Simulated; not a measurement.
Entries from a set of simulations; values are calculated unless marked as measured.

### Simulated STM of Ag(110)-(2x1)-Si, hollow site

The cell holds 11 atoms: 10 Ag and 1 Si. Its edges and angles: a = 4.090 Å, b = 5.784 Å, c = 23.521 Å, α = 90.0°, β = 90.0°, γ = 90.0°. Vacuum lies along c.

```
method                                                                : plane-wave DFT, PBE, built-in PAW; Tersoff-Hamann images (and 1 further level or step)
program                                                               : unnamed code
settings of one run                                                   : cutoff 420 eV, 14×10×1 k-mesh, Fermi-Dirac occupations, smearing width 0.05 eV, surface Ag(110)-(2x1)-Si, hollow site, biases (-0.1, -0.5, -1, 0.1, 0.5, 1) V, heights (3.5) Å, PAW set soft 2
cost                                                                  : 4 runs, 1.9 min in all on 4 threads of Intel Xeon 6975P-C (Granite Rapids), shared host (the runs of this entry)
notes                                                                 : The program’s warnings: xc potential rough in thin density. Windows of 0.1 eV or less hold few states of the mesh, so their images are sensitive to sampling. The in-plane cell was held at the value typed in, not relaxed. Spin-orbit coupling is left out, which matters for the bands of elements this heavy.
work function                                                         : 4.78 eV
filled states, sample bias -0.1 V, setpoint the mean density at 3.5 Å : corrugation 0.65 Å, highest over Si
filled states, sample bias -0.5 V, setpoint the mean density at 3.5 Å : corrugation 0.85 Å, highest over Si
filled states, sample bias -1 V, setpoint the mean density at 3.5 Å   : corrugation 0.83 Å, highest over Si
empty states, sample bias +0.1 V, setpoint the mean density at 3.5 Å  : corrugation 1.1 Å, highest over Si
empty states, sample bias +0.5 V, setpoint the mean density at 3.5 Å  : corrugation 0.76 Å, highest over Si
empty states, sample bias +1 V, setpoint the mean density at 3.5 Å    : corrugation 0.65 Å, highest over Si
```

The bright spots lie over Si in the filled states and over Si in the empty states, with corrugations from 0.65 to 1.1 Å. Between 3 and 5 Å the density falls as exp(−2κz) with κ from 1.18 to 1.28 Å⁻¹, so the current drops by a factor of 11 to 13 per ångström.

[Logs are printed without paths, hosts, clocks, repeated set-up lines and the standing remarks that a program may print on its own settings, such as how far it seeks lower states.]

[Hosts, paths, dates, database ids (printed as entryN), source tags and the programs' standing remarks are cut or masked in the printed files.]
